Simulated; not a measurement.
# Surface bands of Cr(111), 13 layers

Which states of Cr(111), 13 layers live at the surface?

Program: an electronic-structure code. Level of theory: plane-wave DFT, LDA, built-in PAW. Results are calculated unless marked as measured.

## Step 1: The structure

The cell holds 13 atoms: 13 Cr. Its edges and angles: a = 4.073 Å, b = 4.073 Å, c = 27.977 Å, α = 90.0°, β = 90.0°, γ = 60.0°. Vacuum lies along c.

## Step 2: Relaxing the slab

The structure is relaxed first, because levels and dipoles at a surface follow the positions of the outer atoms.

File input.yaml:

```yaml
crystal:
  lattice:
    - [4.0729350596, 0.0, 0.0]
    - [2.0364675298, 3.5272652296, 0.0]
    - [0.0, 0.0, 27.9766126516]
  atoms:
    - { symbol: Cr, position: [0.0, 0.0, 0.3216972731] }
    - { symbol: Cr, position: [0.3333333333, 0.3333333333, 0.3514143942] }
    - { symbol: Cr, position: [0.6666666667, 0.6666666667, 0.3811315154] }
    - { symbol: Cr, position: [0.0, 0.0, 0.4108486365] }
    - { symbol: Cr, position: [0.3333333333, 0.3333333333, 0.4405657577] }
    - { symbol: Cr, position: [0.6666666667, 0.6666666667, 0.4702828788] }
    - { symbol: Cr, position: [0.0, 0.0, 0.5] }
    - { symbol: Cr, position: [0.3333333333, 0.3333333333, 0.5297171212] }
    - { symbol: Cr, position: [0.6666666667, 0.6666666667, 0.5594342423] }
    - { symbol: Cr, position: [0.0, 0.0, 0.5891513635] }
    - { symbol: Cr, position: [0.3333333333, 0.3333333333, 0.6188684846] }
    - { symbol: Cr, position: [0.6666666667, 0.6666666667, 0.6485856058] }
    - { symbol: Cr, position: [0.0, 0.0, 0.6783027269] }
kpoints:
  mp_grid: { grid: [12, 12, 1] }
hamiltonian:
  xc: lda
scf:
  occupations: { method: fermi_dirac, width: 0.1 }
  convergence: { dr2_threshold: 1.0e-08 }
efield:
  axis: 3
  dipole_correction: true
  ramp_position: 0.97
  ramp_width: 0.06
relax:
  f_tol: 0.01
  max_steps: 60
  constraints: [{ sites: [3, 4, 5, 6, 7, 8, 9] }]
output:
  write_potential: true
  write_density: true
  volumetric_format: npy
```

Run with:

```console
> dft run input.yaml --threads 4 --pin off --max-ram 6144MiB --backend cpu --events-out ev --progress --plain --runs-dir out
```

Numbers of over 12 decimals in the logs are rounded to 6 here.

What it wrote:

```text
Engine: dft, x86_64-unknown-linux-gnu
Pseudopotentials: kind: paw
Pseudopotential: Cr, paw, valence charge 14, recommended cutoff 420 eV (normal), Cr.paw
Functional definition: SPW92
  exchange = slater_x
  correlation = pw_c
Crystal: 13 atoms, lattice volume = 401.921 Å³
Basis set: ecut = 420 eV, 7821 PW (Γ)
Bands: 110, of which v1, the nominal top of the filled ones, is band 91 counted from 1 (90 counted from 0)
Symmetry: 6 space group operations
k-points: 19 of 144 (time reversal used)
Non-local potential: Cr, projectors of the file, l = 0: 3, l = 1: 2, l = 2: 3, l = 3: 1
PAW form: soft (Blöchl's): semilocal exchange-correlation on the pseudo side does not see the compensation charge
PAW frozen core: Cr, regenerated for the run's functional, and the local potential with it (the file was generated under x = pbe(κ = 0.804, μ = 0.219515), c = pbe(β = 0.066725))
PAW one-centre angular grid: Cr, 590 points (default); XC on 64 Gauss nodes
Initial density: superposition of atomic densities (neutral atoms: chi_scale 0, normalization atom), corrected by the library's trained network
Initial wavefunctions: pseudopotential atomic-orbital guess
Functional: x = slater, c = lda
SCF iter   1: F=—  HF=-43190.904092 eV  |F-HF|=—  |Δ(HF+E_count)|=         —  Δρ=1.36e-2  dr2=3.19e0  ethr=1.77e-3  p=0.000 e·Å  D=4.04e-13 V/Å  ΔV_dip=-0.00 eV  dr2_dipole=5.90e-8  V_vac-E_F(+/−)=3.79/3.79 eV  ⟨swp⟩=8.9  Hψ=8852  notcnv=0
efield: sawtooth ramp at fractional position 0.9700 (set: `efield.ramp_position`, or a place that a band, a saddle search or an elastic batch's reference lends), width 0.0600; the density the first Hamiltonian is built on has a dipole p = 0.000 e·Å; the dipole correction subtracts the counter field D = 4.04e-13 V/Å, which shifts the + side's vacuum level by -0.00 eV against the − side's; the planar-averaged density in the ramp window peaks in size at 1.5e-5 e/Å³
preconditioner: auto → LDOS  [metal: Δε(μ)=0.019 eV  Ē_g=2.963 eV  σ=0.100 eV  W_gap=0.05  n_scr=110 (ndim 8)  ℏωp=16.4 eV  f_vac=0.546  D(μ)=13.71/eV (n_scr^D=112)  β→1.0]
SCF iter   2: F=—  HF=-43190.919323 eV  |F-HF|=—  |Δ(HF+E_count)|=   1.52e-2  Δρ=1.52e-2  dr2=1.33e0  ethr=1.75e-3  p=-0.000 e·Å  D=-7.46e-6 V/Å  ΔV_dip=0.00 eV  dr2_dipole=8.50e-8  V_vac-E_F(+/−)=4.00/4.00 eV  ⟨swp⟩=2.2  Hψ=2733  notcnv=0
SCF iter   3: F=—  HF=-43190.846598 eV  |F-HF|=—  |Δ(HF+E_count)|=   7.27e-2  Δρ=3.62e-3  dr2=7.13e-2  ethr=7.30e-4  p=-0.000 e·Å  D=-3.02e-6 V/Å  ΔV_dip=0.00 eV  dr2_dipole=2.45e-8  V_vac-E_F(+/−)=4.00/4.00 eV  ⟨swp⟩=3.3  Hψ=3046  notcnv=0
SCF iter   4: F=—  HF=-43190.843927 eV  |F-HF|=—  |Δ(HF+E_count)|=   2.67e-3  Δρ=1.54e-3  dr2=1.26e-2  ethr=3.91e-5  p=-0.000 e·Å  D=-1.33e-6 V/Å  ΔV_dip=0.00 eV  dr2_dipole=4.22e-9  V_vac-E_F(+/−)=4.03/4.03 eV  ⟨swp⟩=2.5  Hψ=3066  notcnv=0
SCF iter   5: F=—  HF=-43190.843372 eV  |F-HF|=—  |Δ(HF+E_count)|=   5.56e-4  Δρ=4.12e-4  dr2=1.35e-3  ethr=6.92e-6  p=-0.000 e·Å  D=-1.05e-6 V/Å  ΔV_dip=0.00 eV  dr2_dipole=2.47e-9  V_vac-E_F(+/−)=4.05/4.05 eV  ⟨swp⟩=2.0  Hψ=2834  notcnv=0
SCF iter   6: F=—  HF=-43190.843369 eV  |F-HF|=—  |Δ(HF+E_count)|=   2.47e-6  Δρ=3.38e-4  dr2=6.66e-4  ethr=7.43e-7  p=-0.000 e·Å  D=-7.91e-7 V/Å  ΔV_dip=0.00 eV  dr2_dipole=4.44e-10  V_vac-E_F(+/−)=4.08/4.08 eV  ⟨swp⟩=2.1  Hψ=2918  notcnv=0
SCF iter   7: F=—  HF=-43190.843344 eV  |F-HF|=—  |Δ(HF+E_count)|=   2.52e-5  Δρ=8.52e-5  dr2=8.37e-5  ethr=3.66e-7  p=-0.000 e·Å  D=-5.68e-7 V/Å  ΔV_dip=0.00 eV  dr2_dipole=2.11e-11  V_vac-E_F(+/−)=4.09/4.09 eV  ⟨swp⟩=2.0  Hψ=2445  notcnv=0
SCF iter   8: F=—  HF=-43190.843309 eV  |F-HF|=—  |Δ(HF+E_count)|=   3.51e-5  Δρ=4.22e-5  dr2=1.38e-5  ethr=4.60e-8  p=-0.000 e·Å  D=-2.63e-7 V/Å  ΔV_dip=0.00 eV  dr2_dipole=3.11e-11  V_vac-E_F(+/−)=4.11/4.11 eV  ⟨swp⟩=2.3  Hψ=2945  notcnv=0
SCF iter   9: F=—  HF=-43190.843695 eV  |F-HF|=—  |Δ(HF+E_count)|=   3.86e-4  Δρ=1.61e-5  dr2=1.60e-6  ethr=7.61e-9  p=-0.000 e·Å  D=-1.03e-7 V/Å  ΔV_dip=0.00 eV  dr2_dipole=8.24e-12  V_vac-E_F(+/−)=4.12/4.12 eV  ⟨swp⟩=2.4  Hψ=3044  notcnv=0
SCF iter  10: F=—  HF=-43190.843696 eV  |F-HF|=—  |Δ(HF+E_count)|=   8.47e-7  Δρ=8.08e-6  dr2=4.06e-7  ethr=8.77e-10  p=-0.000 e·Å  D=-3.84e-8 V/Å  ΔV_dip=0.00 eV  dr2_dipole=3.21e-12  V_vac-E_F(+/−)=4.12/4.12 eV  ⟨swp⟩=2.9  Hψ=3489  notcnv=0
SCF iter  11: F=—  HF=-43190.843696 eV  |F-HF|=—  |Δ(HF+E_count)|=   1.30e-7  Δρ=3.67e-6  dr2=8.65e-8  ethr=2.23e-10  p=-0.000 e·Å  D=-2.28e-8 V/Å  ΔV_dip=0.00 eV  dr2_dipole=4.49e-15  V_vac-E_F(+/−)=4.12/4.12 eV  ⟨swp⟩=2.4  Hψ=2916  notcnv=0
SCF iter  12: F=—  HF=-43190.843696 eV  |F-HF|=—  |Δ(HF+E_count)|=   6.19e-8  Δρ=1.27e-6  dr2=1.25e-8  ethr=4.76e-11  p=-0.000 e·Å  D=-5.63e-9 V/Å  ΔV_dip=0.00 eV  dr2_dipole=1.54e-13  V_vac-E_F(+/−)=4.12/4.12 eV  ⟨swp⟩=2.8  Hψ=3215  notcnv=0
SCF iter  13: F=-43190.843696 eV  HF=-43190.843696 eV  |F-HF|=1.09e-9  |Δ(HF+E_count)|=   4.63e-9  Δρ=3.77e-7  dr2=1.26e-9  ethr=5.49e-12  p=-0.000 e·Å  D=-7.32e-9 V/Å  ΔV_dip=0.00 eV  dr2_dipole=1.67e-13  V_vac-E_F(+/−)=4.12/4.12 eV  ⟨swp⟩=9.6  Hψ=12962  notcnv=0
SCF 1 converged in 13 iterations: F = -43190.843696 eV  dr2 = 1.26e-9
  greatest PAW one-centre occupation: 1.000 electrons in one spin orbital (limit 2), on the Cr atom at site 4 (counted from 0), in its partial waves of l = 0
relax step   1: F+E_penalty+E_count = -43190.84369645 eV  Δ(F+E_penalty+E_count) = +0.000e0 eV  max|allowed force component| = 2.636e0 eV/Å  Δτ_max = 0.0000 Å  (13 SCF iters, accepted)
Initial density: handed on by an earlier stage of this run
Initial wavefunctions: those handed on with the density
SCF iter   1: F=—  HF=-43192.304245 eV  |F-HF|=—  |Δ(HF+E_count)|=         —  Δρ=3.60e-2  dr2=1.16e1  ethr=3.10e-3  p=-0.000 e·Å  D=-7.32e-9 V/Å  ΔV_dip=0.00 eV  dr2_dipole=3.06e-10  V_vac-E_F(+/−)=4.12/4.12 eV  ⟨swp⟩=4.1  Hψ=5000  notcnv=0
efield: sawtooth ramp at fractional position 0.9700 (set: `efield.ramp_position`, or a place that a band, a saddle search or an elastic batch's reference lends), width 0.0600; the density the first Hamiltonian is built on has a dipole p = -0.000 e·Å; the dipole correction subtracts the counter field D = -7.32e-9 V/Å, which shifts the + side's vacuum level by +0.00 eV against the − side's; the planar-averaged density in the ramp window peaks in size at 1.8e-6 e/Å³
preconditioner: auto → LDOS  [metal: Δε(μ)=0.012 eV  Ē_g=3.090 eV  σ=0.100 eV  W_gap=0.03  n_scr=110 (ndim 8)  ℏωp=16.4 eV  f_vac=0.559  D(μ)=14.02/eV (n_scr^D=112)  β→1.0]
[...]
SCF 3 converged in 13 iterations: F = -43192.532181 eV  dr2 = 4.42e-9
relax step   3: F+E_penalty+E_count = -43192.53218090 eV  Δ(F+E_penalty+E_count) = -6.495e-1 eV  max|allowed force component| = 5.007e-1 eV/Å  Δτ_max = 0.1949 Å  (13 SCF iters, accepted)
[...]
relax step   4: F+E_penalty+E_count = -43192.56754675 eV  Δ(F+E_penalty+E_count) = -3.537e-2 eV  max|allowed force component| = 2.295e-1 eV/Å  Δτ_max = 0.0676 Å  (13 SCF iters, accepted)
[...]
relax step   5: F+E_penalty+E_count = -43192.57111257 eV  Δ(F+E_penalty+E_count) = -3.566e-3 eV  max|allowed force component| = 2.385e-2 eV/Å  Δτ_max = 0.0180 Å  (11 SCF iters, accepted)
SCF iter   1: F=—  HF=-43192.570870 eV  |F-HF|=—  |Δ(HF+E_count)|=         —  Δρ=3.02e-4  dr2=7.26e-4  ethr=3.31e-6  p=0.000 e·Å  D=2.40e-9 V/Å  ΔV_dip=-0.00 eV  dr2_dipole=7.33e-13  V_vac-E_F(+/−)=4.33/4.33 eV  ⟨swp⟩=2.0  Hψ=3202  notcnv=0
efield: sawtooth ramp at fractional position 0.9700 (set: `efield.ramp_position`, or a place that a band, a saddle search or an elastic batch's reference lends), width 0.0600; the density the first Hamiltonian is built on has a dipole p = 0.000 e·Å; the dipole correction subtracts the counter field D = 2.40e-9 V/Å, which shifts the + side's vacuum level by -0.00 eV against the − side's; the planar-averaged density in the ramp window peaks in size at 6.0e-6 e/Å³
preconditioner: auto → LDOS  [metal: Δε(μ)=0.019 eV  Ē_g=3.270 eV  σ=0.100 eV  W_gap=0.05  n_scr=110 (ndim 8)  ℏωp=16.4 eV  f_vac=0.573  D(μ)=12.71/eV (n_scr^D=110)  β→1.0]
SCF iter   2: F=—  HF=-43192.570851 eV  |F-HF|=—  |Δ(HF+E_count)|=   1.90e-5  Δρ=3.36e-4  dr2=5.58e-4  ethr=3.99e-7  p=-0.000 e·Å  D=-1.14e-8 V/Å  ΔV_dip=0.00 eV  dr2_dipole=2.21e-12  V_vac-E_F(+/−)=4.33/4.33 eV  ⟨swp⟩=2.4  Hψ=3390  notcnv=0
SCF iter   3: F=—  HF=-43192.570810 eV  |F-HF|=—  |Δ(HF+E_count)|=   4.10e-5  Δρ=1.47e-4  dr2=1.03e-4  ethr=3.07e-7  p=-0.000 e·Å  D=-9.05e-9 V/Å  ΔV_dip=0.00 eV  dr2_dipole=2.49e-13  V_vac-E_F(+/−)=4.33/4.33 eV  ⟨swp⟩=2.0  Hψ=2770  notcnv=0
SCF iter   4: F=—  HF=-43192.570832 eV  |F-HF|=—  |Δ(HF+E_count)|=   2.23e-5  Δρ=2.13e-5  dr2=2.00e-6  ethr=5.65e-8  p=-0.000 e·Å  D=-6.74e-9 V/Å  ΔV_dip=0.00 eV  dr2_dipole=2.38e-13  V_vac-E_F(+/−)=4.33/4.33 eV  ⟨swp⟩=2.0  Hψ=2809  notcnv=0
SCF iter   5: F=—  HF=-43192.571192 eV  |F-HF|=—  |Δ(HF+E_count)|=   3.60e-4  Δρ=1.24e-5  dr2=9.18e-7  ethr=1.10e-9  p=-0.000 e·Å  D=-4.09e-9 V/Å  ΔV_dip=0.00 eV  dr2_dipole=1.25e-14  V_vac-E_F(+/−)=4.33/4.33 eV  ⟨swp⟩=3.0  Hψ=3172  notcnv=0
SCF iter   6: F=—  HF=-43192.571192 eV  |F-HF|=—  |Δ(HF+E_count)|=   2.91e-8  Δρ=3.03e-6  dr2=5.05e-8  ethr=5.04e-10  p=-0.000 e·Å  D=-2.63e-9 V/Å  ΔV_dip=0.00 eV  dr2_dipole=2.26e-14  V_vac-E_F(+/−)=4.33/4.33 eV  ⟨swp⟩=2.0  Hψ=2774  notcnv=0
SCF iter   7: F=—  HF=-43192.571192 eV  |F-HF|=—  |Δ(HF+E_count)|=   1.68e-8  Δρ=2.19e-6  dr2=2.22e-8  ethr=5.49e-12  p=0.000 e·Å  D=6.58e-10 V/Å  ΔV_dip=-0.00 eV  dr2_dipole=2.53e-14  V_vac-E_F(+/−)=4.33/4.33 eV  ⟨swp⟩=11.2  Hψ=14463  notcnv=0
SCF iter   8: F=-43192.571192 eV  HF=-43192.571192 eV  |F-HF|=7.28e-12  |Δ(HF+E_count)|=   4.92e-9  Δρ=5.38e-7  dr2=1.42e-9  ethr=5.49e-12  p=0.000 e·Å  D=2.81e-9 V/Å  ΔV_dip=-0.00 eV  dr2_dipole=3.52e-14  V_vac-E_F(+/−)=4.33/4.33 eV  ⟨swp⟩=9.8  Hψ=12337  notcnv=0
SCF 6 converged in 8 iterations: F = -43192.571192 eV  dr2 = 1.42e-9
relax step   6: F+E_penalty+E_count = -43192.57119201 eV  Δ(F+E_penalty+E_count) = -7.944e-5 eV  max|allowed force component| = 3.275e-3 eV/Å  Δτ_max = 0.0018 Å  (8 SCF iters, accepted)
NSCF: frozen V_eff on 19 k-points
the band table was solved once a step of the walk had ended and its energy, with any forces and stress, was formed, with the checks that follow a solve (8930 applications of the Hamiltonian). They found nothing against the state; the energy, forces and stress were not computed again (output.eigenvalues in the input reference)
WARN: The output density's exchange-correlation potential varies sharply where the density is thin. Do not read a vacuum level from v_tot or v_xc, or from such a field of the output density. On a cell that repeats whose density bears no net charge and no dipole along the vacuum's axis use v_es (v_loc + v_h of the components); under efield.dipole_correction with no amplitude use v_es + v_field, which holds any externa [...]
SCF converged after 8 iterations
Free energy (F): -43192.571192 eV
Harris-Foulkes:  -43192.571192 eV  (|F-HF|=7.28e-12)
Internal energy: -43192.150116 eV  (E = F + TS)
E sigma→0 (E₀):  -43192.360654 eV
Entropy (-TS):   -0.421076 eV (-32.390 meV/atom)
Fermi energy:    4.477678 eV
Dipole field:    D = -0.000000 V/Å  (p = -0.000000 e·Å, saw-weighted, corrected)
Work function:   Φ+ = 4.3313 eV   Φ− = 4.3313 eV
Levels:          The Fermi level and band energies are counted from a zero that moves with the ramp; work functions are not
--- Per-component energies (eV) ---
  E_band       = -4540.696970
  E_kinetic    = 4472.405940
  E_local      = -406550.818545  (includes V_loc(G=0)·N_el)
  E_nonlocal   = 1095.738338
  E_hartree    = 200947.037149
  E_xc         = -1802.968616
  E_vxc        = -2312.646144  (∫ρ·V_xc dr)
  E_paw        = -14841.305496  (= ΣΔE_a)
  E_vpaw       = -3139.461604  (= ΣTr[D̂ρ^β])
  E_aug_tail   = 0.004491  (compensation charges beyond the density's cutoff)
  E_efield     = 0.000000  (sawtooth field / dipole correction)
  E_vefield    = -0.000000  (∫n·V_field dr)
  E_ewald      = 173483.010002
  E_core_change = 4.746622  (= ΣΔE_core)
  E_smearing   = -0.421076  (= −TS)
  E_closure    = -0.000000  (closes the sum)
  Σ components = -43192.571192   (vs F -43192.571192, Δ=0.00e0)
--- Forces (eV/Å), atoms counted from 1 ---
  atom   1  Cr     0.00000000    -0.00000000     0.00011391
  atom   2  Cr     0.00000000     0.00000000     0.00136823
  atom   3  Cr     0.00000000     0.00000000     0.00327531
  atom   4  Cr    -0.00000000     0.00000000     0.90004477
  atom   5  Cr     0.00000000    -0.00000000     0.30179818
  atom   6  Cr    -0.00000000    -0.00000000     0.02692421
  atom   7  Cr    -0.00000000     0.00000000     0.00000004
  atom   8  Cr    -0.00000000     0.00000000    -0.02692437
  atom   9  Cr     0.00000000     0.00000000    -0.30179823
  atom  10  Cr     0.00000000    -0.00000000    -0.90004470
  atom  11  Cr     0.00000000    -0.00000000    -0.00327526
  atom  12  Cr     0.00000000    -0.00000000    -0.00136778
  atom  13  Cr     0.00000000     0.00000000    -0.00011400
  max |Σ_I F_I| component: 3.32e-7 eV/Å
--- Band table (eV; the first three rows and the last of 19) ---
  k-point 0: bands = [... 87 lower, 3.6954, 3.7331, 3.7331, 3.9817, 4.6530, 5.1889, 5.1889, 5.2051, ... 15 higher]
  k-point 1: bands = [... 87 lower, 3.7234, 3.7710, 3.8258, 3.9993, 4.6643, 5.1231, 5.1284, 5.1581, ... 15 higher]
  k-point 2: bands = [... 87 lower, 3.7253, 3.9827, 4.0251, 4.0861, 4.7148, 4.9387, 4.9832, 5.0903, ... 15 higher]
  k-point 18: bands = [... 87 lower, 3.6965, 3.8281, 4.1088, 4.1088, 4.4958, 4.4958, 4.8110, 4.9156, ... 15 higher]
--- Relaxed structure (6 steps of the walk, 6 accepted, 0 SCFs on fresh bases) ---
  F+E_penalty+E_count = -43192.57119201 eV   max|allowed force component| = 3.275e-3 eV/Å
  atoms:
    - { symbol: Cr, position: [0, 0, 0.337459] }
    - { symbol: Cr, position: [0.333333, 0.333333, 0.361212] }
    - { symbol: Cr, position: [0.666667, 0.666667, 0.382782] }
    - { symbol: Cr, position: [0.0, 0.0, 0.410849] }
    - { symbol: Cr, position: [0.333333, 0.333333, 0.440566] }
    - { symbol: Cr, position: [0.666667, 0.666667, 0.470283] }
    - { symbol: Cr, position: [0.0, 0.0, 0.500000] }
    - { symbol: Cr, position: [0.333333, 0.333333, 0.529717] }
    - { symbol: Cr, position: [0.666667, 0.666667, 0.559434] }
    - { symbol: Cr, position: [0.0, 0.0, 0.589151] }
    - { symbol: Cr, position: [0.333333, 0.333333, 0.617218] }
    - { symbol: Cr, position: [0.666667, 0.666667, 0.638788] }
    - { symbol: Cr, position: [0, 0, 0.662541] }
```

The job ended after 97 s (4 threads of Intel Xeon Platinum 8559C (Emerald Rapids), shared host; peak memory 1.4 GiB; 6.3 min of CPU time).

This run has no spin polarisation, although Cr can carry a moment.

Relaxation path:

```
step  energy less that of the first step (eV)  largest force component (eV/Å)
   1                                   0.0000                          2.6359
   2                                  -1.0390                          1.7652
   3                                  -1.6885                          0.5007
   4                                  -1.7239                          0.2295
   5                                  -1.7274                          0.0238
   6                                  -1.7275                          0.0033
```

The run keeps the 6 symmetry operations that it works with, so distortions that break them were not tested.

The atoms that moved most (Å):

```csv
atom,dx,dy,dz,length
Cr13,0.000,0.000,-0.441,0.441
Cr1,0.000,0.000,0.441,0.441
Cr12,0.000,0.000,-0.274,0.274
Cr2,0.000,0.000,0.274,0.274
Cr11,0.000,0.000,-0.046,0.046
Cr3,0.000,0.000,0.046,0.046
```

This step gave:

- energy at zero smearing: -43192.3607 eV
- work function, upper face: 4.331 eV

The relaxation took 6 steps and lowered the energy by 1.7 eV; the largest force on the free atoms ends at 0.0033 eV/Å.

The work function of the upper face is 4.33 eV.

(Part 1 of 2 ends here.)

[Logs are printed without paths, hosts, clocks, repeated set-up lines and the standing remarks that a program may print on its own settings, such as how far it seeks lower states.]

[Hosts, paths, dates, database ids (printed as entryN), source tags and the programs' standing remarks are cut or masked in the printed files.]

[Maps of the electrostatic potential energy from the program leave out the sawtooth potential of an applied field or a dipole correction, so their vacuum need not be flat; planar profiles and work functions include it.]
